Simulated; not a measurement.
# The 1T-TiSe2 monolayer between two gates

Wanted: Fermi level and gate voltage of the 1T-TiSe2 monolayer as it is charged.

Main program and level: unnamed code; plane-wave DFT, PBE-D3(BJ), built-in PAW, in the first sound run; inputs show where later runs differ.

## Step 1: The structure

The cell holds 3 atoms: 2 Se and 1 Ti. Its edges and angles: a = 3.540 Å, b = 3.540 Å, c = 37.805 Å, α = 90.0°, β = 90.0°, γ = 120.0°. Vacuum lies along c.

## Step 2: Relaxation

The starting cell is a guess, so the in-plane lattice and the atoms are relaxed first, with the slab cut off from its images along the normal.

input.yaml reads:

```yaml
crystal:
  lattice:
    - [3.54, 0.0, 0.0]
    - [-1.77, 3.0657299294, 0.0]
    - [0.0, 0.0, 37.80493759]
  atoms:
    - { symbol: Se, position: [0.6666666667, 0.3333333333, 0.4549670254] }
    - { symbol: Ti, position: [0.0, 0.0, 0.5] }
    - { symbol: Se, position: [0.3333333333, 0.6666666667, 0.5450329746] }
  periodic: [true, true, false]
kpoints:
  mp_grid: { grid: [12, 12, 1] }
hamiltonian:
  xc: pbe
  dispersion: d3bj
scf:
  occupations: { method: fermi_dirac, width: 0.05 }
  convergence: { dr2_threshold: 1.0e-09 }
relax:
  f_tol: 0.004
  max_steps: 90
  cell: {}
output:
  write_potential: true
  write_density: true
  volumetric_format: npy
```

Run with:

```
dft run input.yaml --threads 4 --pin off --max-ram 12288MiB --backend cpu --events-out ev --progress --plain --runs-dir out
```

Numbers of over 12 decimals in the logs are rounded to 6 here.

What it wrote:

```text
Warning: relax.cell: scf.convergence.dr2_threshold = 1e-9 eV is looser than the 1.66952013859e-10 eV advised for a relaxation that steers and ends on the stress (1e-10 eV for each atom of the cell: 3, times the square of relax.cell.stress_2d_tol = 0.05 N/m over 13.4 Å (the atoms' height at the walk's start and 5 Å past either face), 3.730e-2 GPa, over a crystal's default 0.05). What an SCF threshold leaves in a stress goes as its square root, and in the free energy as the threshold itself, and one threshold admits the most on a small cell: [figures from the program's tests cut] Set scf.convergence.dr2_threshold to 1.66952013859e-10 eV or tighter. [rest of the remark cut]
Engine: dft, aarch64-unknown-linux-gnu
Pseudopotentials: kind: paw
Pseudopotential: Se, paw, valence charge 16, recommended cutoff 420 eV (normal), Se.paw
Pseudopotential: Ti, paw, valence charge 12, recommended cutoff 420 eV (normal), Ti.paw
Functional definition: PBE
  parameter kappa = 0.804
  parameter beta = 0.066725
  exchange = pbe_x(kappa = kappa, mu = beta*pi^2/3)
  correlation = pbe_c(beta = beta)
Crystal: 3 atoms, lattice volume = 410.285 Å³
Basis set: ecut = 420 eV, 7957 PW (Γ), exchange–correlation on 48×48×512 points (8 copies of the dense FFT grid, shifted against one another)
Bands: 27, of which v1, the nominal top of the filled ones, is band 22 counted from 1 (21 counted from 0)
Symmetry: 12 space group operations
Space group: P-3m1 (ITA 164), of the structure as read, at distance tolerance 7.4e-5 Å
k-points: 19 of 144
Non-local potential: Se, projectors of the file, l = 0: 2, l = 1: 2, l = 2: 3, l = 3: 1
Non-local potential: Ti, projectors of the file, l = 0: 3, l = 1: 2, l = 2: 3, l = 3: 1
PAW form: soft (Blöchl's): semilocal exchange-correlation on the pseudo side does not see the compensation charge
PAW one-centre angular grid: Se, 590 points (default); XC on 64 Gauss nodes
PAW one-centre angular grid: Ti, 590 points (default); XC on 64 Gauss nodes
Initial density: superposition of atomic densities (neutral atoms: chi_scale 0, normalization atom), corrected by the library's trained network
Initial wavefunctions: pseudopotential atomic-orbital guess
Functional: x = pbe(κ = 0.804, μ = 0.219515), c = pbe(β = 0.066725)
SCF iter   1: F=—  HF=-13441.835844 eV  |F-HF|=—  |Δ(HF+E_count)|=         —  Δρ=7.20e-4  dr2=2.49e-3  ethr=1.77e-3  ⟨swp⟩=10.6  Hψ=2825  notcnv=0
preconditioner: auto → LDOS  [insulator: Δε(μ)=0.126 eV  Ē_g=6.619 eV  σ=0.050 eV  W_gap=0.55  n_scr=22 (ndim 8)  ℏωp=7.3 eV  f_vac=0.808  D(μ)=0.80/eV (n_scr^D=6)  ε∞_Penn≈2.2  β→1.0]
SCF iter   2: F=—  HF=-13441.834565 eV  |F-HF|=—  |Δ(HF+E_count)|=   1.28e-3  Δρ=8.92e-4  dr2=9.10e-3  ethr=5.66e-6  ⟨swp⟩=3.9  Hψ=1415  notcnv=0
SCF iter   3: F=—  HF=-13441.833987 eV  |F-HF|=—  |Δ(HF+E_count)|=   5.78e-4  Δρ=5.65e-4  dr2=3.52e-3  ethr=5.66e-6  ⟨swp⟩=2.5  Hψ=773  notcnv=0
SCF iter   4: F=—  HF=-13441.833738 eV  |F-HF|=—  |Δ(HF+E_count)|=   2.49e-4  Δρ=1.61e-4  dr2=2.90e-4  ethr=5.66e-6  ⟨swp⟩=1.8  Hψ=574  notcnv=0
SCF iter   5: F=—  HF=-13441.833718 eV  |F-HF|=—  |Δ(HF+E_count)|=   1.98e-5  Δρ=2.88e-5  dr2=9.95e-6  ethr=6.58e-7  ⟨swp⟩=2.2  Hψ=670  notcnv=0
SCF iter   6: F=—  HF=-13441.833791 eV  |F-HF|=—  |Δ(HF+E_count)|=   7.28e-5  Δρ=5.49e-6  dr2=2.04e-7  ethr=2.26e-8  ⟨swp⟩=2.5  Hψ=754  notcnv=0
SCF iter   7: F=—  HF=-13441.833849 eV  |F-HF|=—  |Δ(HF+E_count)|=   5.80e-5  Δρ=1.36e-6  dr2=2.32e-8  ethr=4.64e-10  ⟨swp⟩=3.3  Hψ=1038  notcnv=0
SCF iter   8: F=-13441.833849 eV  HF=-13441.833849 eV  |F-HF|=4.69e-9  |Δ(HF+E_count)|=   2.49e-9  Δρ=3.81e-7  dr2=8.03e-10  ethr=2.27e-12  ⟨swp⟩=10.2  Hψ=4011  notcnv=0
SCF 1 converged in 8 iterations: F = -13441.833849 eV  dr2 = 8.03e-10
  greatest PAW one-centre occupation: 1.000 electrons in one spin orbital (limit 2), on the Se atom at site 2 (counted from 0), in its partial waves of l = 2
relax step   1: F+E_penalty+E_count = -13441.83384906 eV  Δ(F+E_penalty+E_count) = +0.000e0 eV  max|allowed force component| = 1.490e0 eV/Å  Δτ_max = 0.0000 Å  P = -4.163 N/m  Ω = 410.285 Å³  fix = [c, alpha, beta]  reactions: c -0.000 N/m  (8 SCF iters, accepted)
Crystal: 3 atoms, lattice volume = 406.130 Å³
Basis set: ecut = 420 eV, 7873 PW (Γ), exchange–correlation on 48×48×512 points (8 copies of the dense FFT grid, shifted against one another)
Initial density: handed on by an earlier stage of this run
Initial wavefunctions: those handed on with the density
iter 1 solved again at ethr=7.56e-4 eV; its pass at ethr=3.10e-3 eV (dr2=3.32e-1 eV) is discarded
SCF iter   1: F=—  HF=-13442.115484 eV  |F-HF|=—  |Δ(HF+E_count)|=         —  Δρ=5.59e-3  dr2=3.34e-1  ethr=7.56e-4  ⟨swp⟩=1.8  Hψ=3130  notcnv=0
preconditioner: auto → LDOS  [metal: Δε(μ)=0.064 eV  Ē_g=7.022 eV  σ=0.050 eV  W_gap=0.29  n_scr=22 (ndim 8)  ℏωp=7.4 eV  f_vac=0.820  D(μ)=0.96/eV (n_scr^D=6)  β→1.0]
SCF iter   2: F=—  HF=-13442.160212 eV  |F-HF|=—  |Δ(HF+E_count)|=   4.47e-2  Δρ=7.40e-3  dr2=6.87e-1  ethr=7.56e-4  ⟨swp⟩=3.6  Hψ=876  notcnv=0
SCF iter   3: F=—  HF=-13442.076952 eV  |F-HF|=—  |Δ(HF+E_count)|=   8.33e-2  Δρ=1.20e-3  dr2=1.18e-2  ethr=7.56e-4  ⟨swp⟩=2.7  Hψ=875  notcnv=0
SCF iter   4: F=—  HF=-13442.075538 eV  |F-HF|=—  |Δ(HF+E_count)|=   1.41e-3  Δρ=3.68e-4  dr2=8.20e-4  ethr=2.68e-5  ⟨swp⟩=2.4  Hψ=820  notcnv=0
SCF iter   5: F=—  HF=-13442.075277 eV  |F-HF|=—  |Δ(HF+E_count)|=   2.60e-4  Δρ=6.69e-5  dr2=1.26e-5  ethr=1.86e-6  ⟨swp⟩=3.4  Hψ=966  notcnv=0
SCF iter   6: F=—  HF=-13442.075322 eV  |F-HF|=—  |Δ(HF+E_count)|=   4.48e-5  Δρ=1.69e-5  dr2=7.92e-7  ethr=2.86e-8  ⟨swp⟩=3.4  Hψ=1161  notcnv=0
SCF iter   7: F=—  HF=-13442.075388 eV  |F-HF|=—  |Δ(HF+E_count)|=   6.60e-5  Δρ=6.04e-6  dr2=1.90e-7  ethr=1.80e-9  ⟨swp⟩=3.0  Hψ=1076  notcnv=0
SCF iter   8: F=—  HF=-13442.075389 eV  |F-HF|=—  |Δ(HF+E_count)|=   2.82e-7  Δρ=1.32e-6  dr2=4.85e-9  ethr=4.32e-10  ⟨swp⟩=3.8  Hψ=1130  notcnv=0
SCF iter   9: F=-13442.075389 eV  HF=-13442.075389 eV  |F-HF|=6.84e-9  |Δ(HF+E_count)|=   4.70e-8  Δρ=2.63e-7  dr2=2.96e-10  ethr=2.27e-12  ⟨swp⟩=11.4  Hψ=3530  notcnv=0
SCF 2 converged in 9 iterations: F = -13442.075389 eV  dr2 = 2.96e-10
relax step   2: F+E_penalty+E_count = -13442.07538859 eV  Δ(F+E_penalty+E_count) = -2.415e-1 eV  max|allowed force component| = 4.294e-1 eV/Å  Δτ_max = 0.1950 Å  P = +0.231 N/m  Ω = 406.130 Å³  energy of the carried Pulay correction = +4.434e-5 eV  fix = [c, alpha, beta]  reactions: c +0.000 N/m  (9 SCF iters, accepted)
Crystal: 3 atoms, lattice volume = 402.160 Å³
Basis set: ecut = 420 eV, 7825 PW (Γ), exchange–correlation on 48×48×512 points (8 copies of the dense FFT grid, shifted against one another)
iter 1 solved again at ethr=2.39e-5 eV; its pass at ethr=3.10e-3 eV (dr2=1.05e-2 eV) is discarded
SCF iter   1: F=—  HF=-13442.097512 eV  |F-HF|=—  |Δ(HF+E_count)|=         —  Δρ=1.15e-3  dr2=9.25e-3  ethr=2.39e-5  ⟨swp⟩=2.6  Hψ=2949  notcnv=0
preconditioner: auto → LDOS  [metal: Δε(μ)=0.033 eV  Ē_g=7.105 eV  σ=0.050 eV  W_gap=0.16  n_scr=22 (ndim 8)  ℏωp=7.4 eV  f_vac=0.815  D(μ)=1.14/eV (n_scr^D=8)  β→1.0]
SCF iter   2: F=—  HF=-13442.097613 eV  |F-HF|=—  |Δ(HF+E_count)|=   1.01e-4  Δρ=1.02e-3  dr2=1.23e-2  ethr=2.10e-5  ⟨swp⟩=2.5  Hψ=770  notcnv=0
SCF iter   3: F=—  HF=-13442.096473 eV  |F-HF|=—  |Δ(HF+E_count)|=   1.14e-3  Δρ=2.04e-4  dr2=5.37e-4  ethr=2.10e-5  ⟨swp⟩=2.9  Hψ=859  notcnv=0
SCF iter   4: F=—  HF=-13442.096414 eV  |F-HF|=—  |Δ(HF+E_count)|=   5.85e-5  Δρ=5.43e-5  dr2=1.75e-5  ethr=1.22e-6  ⟨swp⟩=3.0  Hψ=790  notcnv=0
SCF iter   5: F=—  HF=-13442.096471 eV  |F-HF|=—  |Δ(HF+E_count)|=   5.72e-5  Δρ=1.35e-5  dr2=7.04e-7  ethr=3.97e-8  ⟨swp⟩=3.7  Hψ=1080  notcnv=0
SCF iter   6: F=—  HF=-13442.096535 eV  |F-HF|=—  |Δ(HF+E_count)|=   6.36e-5  Δρ=4.70e-6  dr2=6.11e-8  ethr=1.60e-9  ⟨swp⟩=3.5  Hψ=1083  notcnv=0
SCF iter   7: F=—  HF=-13442.096536 eV  |F-HF|=—  |Δ(HF+E_count)|=   5.77e-7  Δρ=1.23e-6  dr2=4.40e-9  ethr=1.39e-10  ⟨swp⟩=3.0  Hψ=1048  notcnv=0
SCF iter   8: F=-13442.096536 eV  HF=-13442.096536 eV  |F-HF|=3.75e-9  |Δ(HF+E_count)|=   8.82e-8  Δρ=2.58e-7  dr2=1.52e-10  ethr=2.27e-12  ⟨swp⟩=11.8  Hψ=3597  notcnv=0
SCF 3 converged in 8 iterations: F = -13442.096536 eV  dr2 = 1.52e-10
relax step   3: F+E_penalty+E_count = -13442.09653573 eV  Δ(F+E_penalty+E_count) = -2.115e-2 eV  max|allowed force component| = 3.690e-2 eV/Å  Δτ_max = 0.0516 Å  P = -0.565 N/m  Ω = 402.160 Å³  energy of the carried Pulay correction = +8.713e-5 eV  fix = [c, alpha, beta]  reactions: c -0.000 N/m  (8 SCF iters, accepted)
[...]
relax step   4: F+E_penalty+E_count = -13442.09858374 eV  Δ(F+E_penalty+E_count) = -2.048e-3 eV  max|allowed force component| = 1.447e-2 eV/Å  Δτ_max = 0.0049 Å  P = -0.204 N/m  Ω = 398.612 Å³  energy of the carried Pulay correction = +1.257e-4 eV  fix = [c, alpha, beta]  reactions: c -0.000 N/m  (8 SCF iters, accepted)
[...]
relax step   5: F+E_penalty+E_count = -13442.09888861 eV  Δ(F+E_penalty+E_count) = -3.049e-4 eV  max|allowed force component| = 1.703e-4 eV/Å  Δτ_max = 0.0025 Å  P = +0.005 N/m  Ω = 396.677 Å³  energy of the carried Pulay correction = +1.469e-4 eV  fix = [c, alpha, beta]  reactions: c +0.000 N/m  (8 SCF iters, accepted)
Initial wavefunctions: pseudopotential atomic-orbital guess (no wavefunctions were taken with the density)
iter 1 solved again at ethr=2.10e-6 eV; its pass at ethr=3.10e-3 eV (dr2=9.23e-4 eV) is discarded
SCF iter   1: F=—  HF=-13442.098587 eV  |F-HF|=—  |Δ(HF+E_count)|=         —  Δρ=1.14e-5  dr2=1.24e-7  ethr=2.10e-6  ⟨swp⟩=4.8  Hψ=4500  notcnv=0
eigensolver tolerance schedule: the retry pair's looser diagonalisation over-reported the residual by 7468.62 of it (diagonalisation noise at an unbounded share of the residual, at the tolerance the schedule requests for it); recorded, not acted on — ethr = c·dr2/N_el stays at c = 1.0e-1
preconditioner: auto → LDOS  [metal: Δε(μ)=0.056 eV  Ē_g=7.133 eV  σ=0.050 eV  W_gap=0.27  n_scr=22 (ndim 8)  ℏωp=7.5 eV  f_vac=0.815  D(μ)=1.08/eV (n_scr^D=8)  β→1.0]
SCF iter   2: F=—  HF=-13442.098702 eV  |F-HF|=—  |Δ(HF+E_count)|=   1.14e-4  Δρ=7.04e-6  dr2=2.21e-7  ethr=2.81e-10  ⟨swp⟩=5.1  Hψ=1592  notcnv=0
SCF iter   3: F=—  HF=-13442.098702 eV  |F-HF|=—  |Δ(HF+E_count)|=   7.22e-8  Δρ=1.47e-6  dr2=1.01e-8  ethr=2.81e-10  ⟨swp⟩=2.4  Hψ=961  notcnv=0
SCF iter   4: F=—  HF=-13442.098702 eV  |F-HF|=—  |Δ(HF+E_count)|=   7.89e-9  Δρ=6.02e-7  dr2=4.19e-9  ethr=2.30e-11  ⟨swp⟩=3.4  Hψ=889  notcnv=0
SCF iter   5: F=-13442.098702 eV  HF=-13442.098702 eV  |F-HF|=1.98e-9  |Δ(HF+E_count)|=   6.41e-9  Δρ=1.22e-7  dr2=2.27e-11  ethr=2.27e-12  ⟨swp⟩=12.6  Hψ=4026  notcnv=0
SCF 6 converged in 5 iterations: F = -13442.098702 eV  dr2 = 2.27e-11
relax step   6: F+E_penalty+E_count = -13442.09870155 eV  Δ(F+E_penalty+E_count) = +1.871e-4 eV  max|allowed force component| = 1.145e-4 eV/Å  Δτ_max = 0.0000 Å  P = +0.008 N/m  Ω = 396.677 Å³  fix = [c, alpha, beta]  reactions: c +0.000 N/m  stress off target by 7.80e-3 N/m on what of the cell is left free  SCF on the basis re-selected at this cell (its energy is not comparable with the rows above)  (5 SCF iters)
basis re-selected at this cell: Δ(F+E_penalty+E_count) = +1.871e-4 eV, ΔP = +0.003 N/m vs the last step (what re-selecting the basis moved, of the pressure what is left beyond the Pulay correction that the steps carried, after the strain that the cell walked since its last selection, with what the two solves' SCF thresholds leave and, on support functions, any second-order correction that the steps lacked; it is no m [...]
SCF converged after 5 iterations
Free energy (F): -13442.098702 eV
Harris-Foulkes:  -13442.098702 eV  (|F-HF|=1.98e-9)
Internal energy: -13442.090491 eV  (E = F + TS)
E sigma→0 (E₀):  -13442.094596 eV
Entropy (-TS):   -0.008211 eV (-2.737 meV/atom)
Fermi energy:    -5.291214 eV
--- Per-component energies (eV) ---
  E_band       = -1576.431237
  E_kinetic    = 509.665758
  E_local      = -136122.228619  (includes V_loc(G=0)·N_el)
  E_nonlocal   = -1185.176186
  E_hartree    = 67635.868582
  E_xc         = -306.956114
  E_vxc        = -319.661361  (∫ρ·V_xc dr)
  E_paw        = -4868.896547  (= ΣΔE_a)
  E_vpaw       = 269.232630  (= ΣTr[D̂ρ^β])
  E_aug_tail   = -0.001080  (compensation charges beyond the density's cutoff)
  E_ewald      = 60896.554147
  E_disp       = -0.920433  (pairwise vdW)
  E_smearing   = -0.008211  (= −TS)
  E_closure    = -0.000000  (closes the sum)
  Σ components = -13442.098702   (vs F -13442.098702, Δ=0.00e0)
--- Forces (eV/Å), atoms counted from 1 ---
  atom   1  Se     0.00000000    -0.00000000     0.00011450
  atom   2  Ti     0.00000000     0.00000000     0.00000000
  atom   3  Se     0.00000000     0.00000000    -0.00011450
  max |Σ_I F_I| component: 1.16e-18 eV/Å
--- 2D stress c σ (N/m, compression-positive) ---
        0.007802       0.000000       0.000000
       -0.000000       0.007802       0.000000
        0.000000       0.000000       0.000000
  P = ½ c Tr σ = 0.0078 N/m
--- Band table (eV; the first three rows and the last of 19) ---
  k-point 0: bands = [... 18 lower, -7.3534, -6.8239, -4.7457, -4.7457, -4.6583, -4.6583, -4.4919, -1.6819, ... 1 higher]
  k-point 1: bands = [... 18 lower, -7.3341, -6.5321, -5.5870, -5.2466, -4.6446, -4.2010, -4.1367, -2.0806, ... 1 higher]
  k-point 2: bands = [... 18 lower, -7.2980, -6.8269, -6.2877, -5.7290, -4.7694, -3.8709, -3.8564, -2.6116, ... 1 higher]
  k-point 18: bands = [... 18 lower, -9.2802, -8.0343, -7.5934, -7.5934, -3.9894, -3.7667, -3.7667, -2.2670, ... 1 higher]
  the weakly bound empty levels are not read free of the cell's end (no_gap_told)
--- Relaxed structure (5 steps of the walk, 5 accepted, 1 SCFs on fresh bases) ---
  F+E_penalty+E_count = -13442.09870155 eV   max|allowed force component| = 1.145e-4 eV/Å   (the final SCF, on the basis selected at the relaxed cell)
  cell:  # Å, volume = 396.6769 Å³
    - [3.480798, 0, 0]
    - [-1.740399, 3.014460, 0]
    - [0, 0, 37.80493759]
  atoms:
    - { symbol: Se, position: [0.666667, 0.333333, 0.458565] }
    - { symbol: Ti, position: [0, 0, 0.5] }
    - { symbol: Se, position: [0.333333, 0.666667, 0.541435] }
```

Elapsed: 19 s, on 4 threads of Arm Neoverse V1, shared host; peak memory 0.8 GiB; 72 s of CPU time.

The steps of the relaxation:

| step | energy less that of the first step (eV) | largest force component (eV/Å) | volume (Å³) |
| --- | --- | --- | --- |
| 1 | 0.0000 | 1.4901 | 410.29 |
| 2 | -0.2415 | 0.4294 | 406.13 |
| 3 | -0.2627 | 0.0369 | 402.16 |
| 4 | -0.2647 | 0.0145 | 398.61 |
| 5 | -0.2650 | 0.0002 | 396.68 |
| 6* | -0.2649 | 0.0001 | 396.68 |

Relaxation steps marked * repeat the geometry before them on a plane-wave basis chosen anew for their cell, so energy and pressure can jump there.

The run keeps the 12 symmetry operations that it works with, so distortions that break them were not tested.

| cell as run | before | after | change |
| --- | --- | --- | --- |
| a (Å) | 3.540 | 3.481 | -1.7 % |
| b (Å) | 3.540 | 3.481 | -1.7 % |

The atoms that moved most (Å, along periodic axes as changes of fractional coordinates times the final cell, across vacuum about the mean position):

| atom | dx | dy | dz | length |
| --- | --- | --- | --- | --- |
| Se1 | 0.000 | 0.000 | 0.136 | 0.136 |
| Se3 | 0.000 | 0.000 | -0.136 | 0.136 |

Final coordinates:

```xyz
3
Lattice="3.4808 0.0000 0.0000 -1.7404 3.0145 0.0000 0.0000 0.0000 37.8049" Properties=species:S:1:pos:R:3
Se    1.7404    1.0048   17.3360
Ti    0.0000    0.0000   18.9025
Se    0.0000    2.0096   20.4689
```

This step gave:

```yaml
energy_at_zero_smearing: -13442.0946 eV
```

The lattice constant a goes from 3.540 to 3.481 Å.

(Continued in part 2 of 4.)

[Logs are printed without paths, hosts, clocks, repeated set-up lines and the standing remarks that a program may print on its own settings, such as how far it seeks lower states.]

[Hosts, paths, dates, database ids (printed as entryN), source tags and the programs' standing remarks are cut or masked in the printed files.]

[Maps of the electrostatic potential energy from the program leave out the sawtooth potential of an applied field or a dipole correction, so their vacuum need not be flat; planar profiles and work functions include it.]
